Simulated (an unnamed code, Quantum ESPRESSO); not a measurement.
# Screening and band shifts of 1T-BiTeBr, 1 layer, part 2 of 6

Wanted: polarisability and gap of 1T-BiTeBr, 1 layer against a perpendicular field.

Quantum ESPRESSO 7.5; plane-wave DFT, PBE, GBRV ultrasoft pseudopotentials; geometry and cross-check by the unnamed code with PAW datasets.

So far: Set-up; Relaxation with the unnamed code.

## 3. Ground state: no field

The zero-field run is the reference. tefield and dipfield are on already, so that all runs share k-points and boundary.

Level of this step: plane-wave DFT, PBE, GBRV ultrasoft pseudopotentials (Quantum ESPRESSO 7.5).

f0.in

```
&control
  prefix = 'f0'
  outdir = './out'
  pseudo_dir = './pseudo'
  calculation = 'scf'
  tprnfor = .true.
  tefield = .true.
  dipfield = .true.
/
&system
  ibrav = 0
  nat = 3
  ntyp = 3
  ecutwfc = 40
  ecutrho = 200
  occupations = 'smearing'
  smearing = 'fd'
  degauss = 0.004
  edir = 3
  emaxpos = 0.97
  eopreg = 0.04
  eamp = 0.0
/
&electrons
  conv_thr = 1e-09
  mixing_beta = 0.4
  electron_maxstep = 120
  mixing_mode = 'plain'
/
ATOMIC_SPECIES
  Br  79.9040  br_pbe_v1.4.uspp.F.UPF
  Bi  208.9804  bi_pbe_v1.uspp.F.UPF
  Te  127.6000  te_pbe_v1.uspp.F.UPF
CELL_PARAMETERS angstrom
  4.34695103875185 0.00000000000000 -0.00000000000000
  -2.17347551937593 3.76457002856626 -0.00000000000000
  -0.00000000000000 -0.00000000000000 20.11082310010000
ATOMIC_POSITIONS crystal
  Br  0.666666666667 0.333333333333 0.409324914562
  Bi  0.000000000000 -0.000000000000 0.499624235089
  Te  0.333333333333 0.666666666667 0.586511712049
K_POINTS automatic
  6 6 1 0 0 0
```

The run is started by

```bash
$ OMP_NUM_THREADS=1 mpirun -n 4 pw.x -nk 2 -in f0.in > f0.out
```

What it wrote:

```text
Program PWSCF v.7.5 starts
[citation notice left out]

     Parallel version (MPI & OpenMP), running on       4 processor cores
     Number of MPI processes:                 4
     Threads/MPI process:                     1

     MPI processes distributed on     1 nodes
[...]
Current dimensions of program PWSCF are:
     Max number of different atomic species (ntypx) = 10
     Max number of k-points (npk) =  40000
     Max angular momentum in pseudopotentials (lmaxx) =  4
     Presently no symmetry can be used with electric field

     K-points division:     npool     =       2
     R & G space division:  proc/nbgrp/npool/nimage =       2
     Subspace diagonalization in iterative solution of the eigenvalue problem:
     a serial algorithm will be used

     Parallelization info
     --------------------
     sticks:   dense  smooth     PW     G-vecs:    dense   smooth      PW
     Min         465     372    120                53050    38048    6672
     Max         466     373    121                53051    38065    6673
     Sum         931     745    241               106101    76113   13345

     Using Slab Decomposition

     bravais-lattice index     =            0
     lattice parameter (alat)  =       8.2145  a.u.
     unit-cell volume          =    2220.8876 (a.u.)^3
     number of atoms/cell      =            3
     number of atomic types    =            3
     number of electrons       =        28.00
     number of Kohn-Sham states=           18
     kinetic-energy cutoff     =      40.0000  Ry
     charge density cutoff     =     200.0000  Ry
     scf convergence threshold =      1.0E-09
     mixing beta               =       0.4000
     number of iterations used =            8  plain     mixing
     Exchange-correlation= SLA  PW   PBE  PBE
                           (   1   4   3   4   0   0   0)

     celldm(1)=   8.214547  celldm(2)=   0.000000  celldm(3)=   0.000000
     celldm(4)=   0.000000  celldm(5)=   0.000000  celldm(6)=   0.000000

     crystal axes: (cart. coord. in units of alat)
               a(1) = (   1.000000   0.000000  -0.000000 )
               a(2) = (  -0.500000   0.866025  -0.000000 )
               a(3) = (  -0.000000  -0.000000   4.626420 )

     reciprocal axes: (cart. coord. in units 2 pi/alat)
               b(1) = (  1.000000  0.577350  0.000000 )
               b(2) = (  0.000000  1.154701  0.000000 )
               b(3) = (  0.000000  0.000000  0.216150 )

     PseudoPot. # 1 for Br read from file:
     ./pseudo/br_pbe_v1.4.uspp.F.UPF
     Pseudo is Ultrasoft + core correction, Zval =  7.0
     Generated by new atomic code, or converted to UPF format
     Using radial grid of  879 points,  6 beta functions with:
                l(1) =   0
                l(2) =   0
                l(3) =   1
                l(4) =   1
                l(5) =   2
                l(6) =   2
     Q(r) pseudized with  8 coefficients,  rinner =    1.100   1.100   1.100
                                                       1.100   1.100

     PseudoPot. # 2 for Bi read from file:
     ./pseudo/bi_pbe_v1.uspp.F.UPF
     Pseudo is Ultrasoft + core correction, Zval = 15.0
     Generated by new atomic code, or converted to UPF format
     Using radial grid of  899 points,  6 beta functions with:
                l(1) =   0
                l(2) =   0
                l(3) =   1
                l(4) =   1
                l(5) =   2
                l(6) =   2
     Q(r) pseudized with  6 coefficients,  rinner =    1.000   1.000   1.000
                                                       1.000   1.000

     PseudoPot. # 3 for Te read from file:
     ./pseudo/te_pbe_v1.uspp.F.UPF
     Pseudo is Ultrasoft + core correction, Zval =  6.0
     Generated by new atomic code, or converted to UPF format
     Using radial grid of  891 points,  5 beta functions with:
                l(1) =   0
                l(2) =   0
                l(3) =   1
                l(4) =   1
                l(5) =   2
     Q(r) pseudized with  6 coefficients,  rinner =    1.800   1.800   1.800
                                                       1.800   1.800

     atomic species   valence    mass     pseudopotential
     Br                7.00    79.90400     Br( 1.00)
     Bi               15.00   208.98040     Bi( 1.00)
     Te                6.00   127.60000     Te( 1.00)

     No symmetry found

   Cartesian axes

     site n.     atom                  positions (alat units)
         1        Br     tau(   1) = (   0.5000000   0.2886751   1.8937091  )
         2        Bi     tau(   2) = (   0.0000000   0.0000000   2.3114718  )
         3        Te     tau(   3) = (  -0.0000000   0.5773503   2.7134498  )

     number of k points=    20  Fermi-Dirac smearing, width (Ry)=  0.0040
                       cart. coord. in units 2pi/alat
        k(    1) = (   0.0000000   0.0000000   0.0000000), wk =   0.0555556
        k(    2) = (   0.0000000   0.1924501   0.0000000), wk =   0.1111111
        k(    3) = (   0.0000000   0.3849002   0.0000000), wk =   0.1111111
        k(    4) = (   0.0000000  -0.5773503   0.0000000), wk =   0.0555556
        k(    5) = (   0.1666667   0.0962250   0.0000000), wk =   0.1111111
        k(    6) = (   0.1666667   0.2886751   0.0000000), wk =   0.1111111
        k(    7) = (   0.1666667   0.4811252   0.0000000), wk =   0.1111111
        k(    8) = (   0.1666667  -0.4811252   0.0000000), wk =   0.1111111
        k(    9) = (   0.1666667  -0.2886751   0.0000000), wk =   0.1111111
        k(   10) = (   0.1666667  -0.0962250   0.0000000), wk =   0.1111111
[...]
k(   20) = (  -0.5000000  -0.8660254   0.0000000), wk =   0.0555556

     Dense  grid:   106101 G-vectors     FFT dimensions: (  40,  40, 180)

     Smooth grid:    76113 G-vectors     FFT dimensions: (  36,  36, 160)

     Check: negative core charge=   -0.000003

     Initial potential from superposition of free atoms

     starting charge      26.9997, renormalised to      28.0000

     negative rho (up, down):  4.803E-02 0.000E+00

     Adding external electric field

     Computed dipole along edir(3) :
        Dipole                0.1566 Ry au,          0.3981 Debye
        Dipole field          0.0009 Ry au,

        Potential amp.       -0.0647 Ry
        Total length         36.4838 bohr

     Starting wfcs are   17 randomized atomic wfcs +    1 random wfcs

[...]
Dipole                0.3631 Ry au,          0.9228 Debye
[...]
total energy              =    -258.58218418 Ry
     estimated scf accuracy    <       1.06158825 Ry

     iteration #  3     ecut=    40.00 Ry     beta= 0.40
[...]
negative rho (up, down):  4.602E-02 0.000E+00

[...]
Dipole                0.0907 Ry au,          0.2305 Debye
[...]
total energy              =    -258.70904214 Ry
     estimated scf accuracy    <       0.19330003 Ry

     iteration #  4     ecut=    40.00 Ry     beta= 0.40
[...]
negative rho (up, down):  4.600E-02 0.000E+00

[...]
Dipole                0.1280 Ry au,          0.3253 Debye
[...]
total energy              =    -258.72698503 Ry
     estimated scf accuracy    <       0.00867962 Ry

     iteration #  5     ecut=    40.00 Ry     beta= 0.40
[...]
negative rho (up, down):  4.622E-02 0.000E+00

[...]
Dipole                0.1440 Ry au,          0.3661 Debye
[...]
total energy              =    -258.72801630 Ry
     estimated scf accuracy    <       0.00091288 Ry

     iteration #  6     ecut=    40.00 Ry     beta= 0.40
[...]
negative rho (up, down):  4.623E-02 0.000E+00

[...]
Dipole                0.1356 Ry au,          0.3447 Debye
[...]
total energy              =    -258.72819884 Ry
     estimated scf accuracy    <       0.00048423 Ry

     iteration #  7     ecut=    40.00 Ry     beta= 0.40
[...]
negative rho (up, down):  4.624E-02 0.000E+00

[...]
Dipole                0.1334 Ry au,          0.3391 Debye
[...]
total energy              =    -258.72822812 Ry
     estimated scf accuracy    <       0.00003356 Ry

     iteration #  8     ecut=    40.00 Ry     beta= 0.40
[...]
negative rho (up, down):  4.624E-02 0.000E+00

[...]
Dipole                0.1336 Ry au,          0.3396 Debye
[...]
total energy              =    -258.72824140 Ry
     estimated scf accuracy    <       0.00001826 Ry

     iteration #  9     ecut=    40.00 Ry     beta= 0.40
[...]
negative rho (up, down):  4.623E-02 0.000E+00

[...]
Dipole                0.1346 Ry au,          0.3422 Debye
[...]
total energy              =    -258.72824363 Ry
     estimated scf accuracy    <       0.00000200 Ry

     iteration # 10     ecut=    40.00 Ry     beta= 0.40
[...]
negative rho (up, down):  4.623E-02 0.000E+00

[...]
Dipole                0.1343 Ry au,          0.3414 Debye
[...]
total energy              =    -258.72824408 Ry
     estimated scf accuracy    <       0.00000038 Ry

     iteration # 11     ecut=    40.00 Ry     beta= 0.40
[...]
negative rho (up, down):  4.623E-02 0.000E+00

[...]
Dipole                0.1342 Ry au,          0.3410 Debye
[...]
total energy              =    -258.72824413 Ry
     estimated scf accuracy    <       0.00000001 Ry

     iteration # 12     ecut=    40.00 Ry     beta= 0.40
[...]
negative rho (up, down):  4.623E-02 0.000E+00

[...]
Dipole                0.1343 Ry au,          0.3413 Debye
[...]
total energy              =    -258.72824414 Ry
     estimated scf accuracy    <       0.00000001 Ry

     iteration # 13     ecut=    40.00 Ry     beta= 0.40
[...]
negative rho (up, down):  4.623E-02 0.000E+00

[...]
Dipole                0.1342 Ry au,          0.3410 Debye
[...]
End of self-consistent calculation

          k = 0.0000 0.0000 0.0000 (  9527 PWs)   bands (ev):

   -24.9730 -24.9730 -24.9688 -24.9622 -24.9622 -16.6094 -14.1104 -10.5638
    -4.2325  -4.1176  -4.1176  -2.9968  -2.8586  -2.8586  -1.0341  -0.0398
    -0.0398   2.6049

          k = 0.0000 0.1925 0.0000 (  9494 PWs)   bands (ev):

   -24.9745 -24.9693 -24.9665 -24.9646 -24.9627 -16.5261 -13.9382 -10.7491
    -4.9073  -4.3771  -4.3615  -3.6252  -3.0254  -2.6744  -0.4734   0.3260
     0.3751   2.9036

          k = 0.0000 0.3849 0.0000 (  9482 PWs)   bands (ev):

   -24.9792 -24.9689 -24.9643 -24.9611 -24.9610 -16.3510 -13.4674 -11.3041
    -5.8798  -4.8799  -4.7816  -3.6730  -3.2654  -3.1470  -0.2033   0.7750
     1.0663   3.0802

          k = 0.0000-0.5774 0.0000 (  9514 PWs)   bands (ev):

   -24.9821 -24.9705 -24.9646 -24.9585 -24.9574 -16.2588 -13.0609 -11.7826
    -6.2524  -4.9962  -4.9650  -3.7531  -3.3762  -3.3632  -0.0814   0.8938
     1.0404   2.8459

          k = 0.1667 0.0962 0.0000 (  9494 PWs)   bands (ev):

   -24.9745 -24.9693 -24.9665 -24.9646 -24.9627 -16.5261 -13.9382 -10.7491
    -4.9073  -4.3771  -4.3615  -3.6252  -3.0254  -2.6744  -0.4734   0.3260
     0.3751   2.9036

          k = 0.1667 0.2887 0.0000 (  9490 PWs)   bands (ev):

   -24.9757 -24.9677 -24.9671 -24.9640 -24.9608 -16.3964 -13.6098 -11.1281
    -5.3991  -5.2929  -4.4974  -3.7000  -3.4495  -2.7347   0.1430   0.3921
     0.9953   3.2765

[...]
the Fermi energy is    -1.7974 ev

!    total energy              =    -258.72824414 Ry
     estimated scf accuracy    <          8.1E-10 Ry
     smearing contrib. (-TS)   =      -0.00000001 Ry
     internal energy E=F+TS    =    -258.72824414 Ry

     The total energy is F=E-TS. E is the sum of the following terms:
     one-electron contribution =    -697.06833116 Ry
     hartree contribution      =     354.02485795 Ry
     xc contribution           =    -105.11484783 Ry
     ewald contribution        =     189.42997506 Ry
     electric field correction =       0.00010183 Ry

     convergence has been achieved in  13 iterations

     negative rho (up, down):  4.623E-02 0.000E+00

     Forces acting on atoms (cartesian axes, Ry/au):

     atom    1 type  1   force =    -0.00000002   -0.00000000    0.00006634
     atom    2 type  2   force =     0.00000007    0.00000005   -0.00036527
     atom    3 type  3   force =    -0.00000005   -0.00000005    0.00029893

     Total force =     0.000477     Total SCF correction =     0.000143
     SCF correction compared to forces is large: reduce conv_thr to get better values

[...]
=------------------------------------------------------------------------------=
   JOB DONE.
=------------------------------------------------------------------------------=
[key lines of the parts left out:]
Dipole field          0.0008 Ry au,
```

Read from the output:

* free energy: -3520.1771 eV
* Fermi energy: -1.797 eV
* dipole along the normal: 0.07099 e·Å
* valence top, on the run's zero: -2.674 eV
* conduction bottom, on the run's zero: -1.034 eV
* gap by band count: 1.640 eV

The run needed 13 iterations to bring the estimated error under 1e-09 Ry; the largest force on any atom, held or free, is 0.01 eV/Å.

## 4. Potential by pp.x

The vacuum level is read from the electrostatic potential (plot_num = 11), averaged over planes.

f0.pot.in

```
&inputpp
  prefix = 'f0'
  outdir = './out'
  filplot = 'f0.pot.dat'
  plot_num = 11
/
```

The run is started by

```bash
$ OMP_NUM_THREADS=1 mpirun -n 4 pp.x -in f0.pot.in > f0.pot.out
```

Read from the output:

| Property | Result |
| --- | --- |
| slope of the potential above | 6.48e-5 eV/Å |
| upper vacuum line continued to the top atoms, over the valence top | 5.830 eV |
| slope of the potential below | 7.55e-6 eV/Å |
| lower vacuum line continued to the bottom atoms, over the valence top | 6.616 eV |
| vacuum level at the upper face over the valence top of the mesh | 5.831 eV |
| vacuum level at the lower face over the valence top of the mesh | 6.616 eV |

The vacuum is flat to 0.1 meV/Å, so its level is well defined. Inside the slab the curve depends on the local part of the pseudopotentials; only the vacuum level has a meaning of its own.

(Continued in part 3 of 6.)

[Logs are printed without paths, hosts, clocks, repeated set-up lines and the standing remarks that a program may print on its own settings, such as how far it seeks lower states.]

[Hosts, paths, dates, database ids (printed as entryN), source tags and the programs' standing remarks are cut or masked in the printed files.]

[Maps of the electrostatic potential energy from the unnamed code leave out the sawtooth potential of an applied field or a dipole correction, so their vacuum need not be flat; planar profiles and work functions include it.]
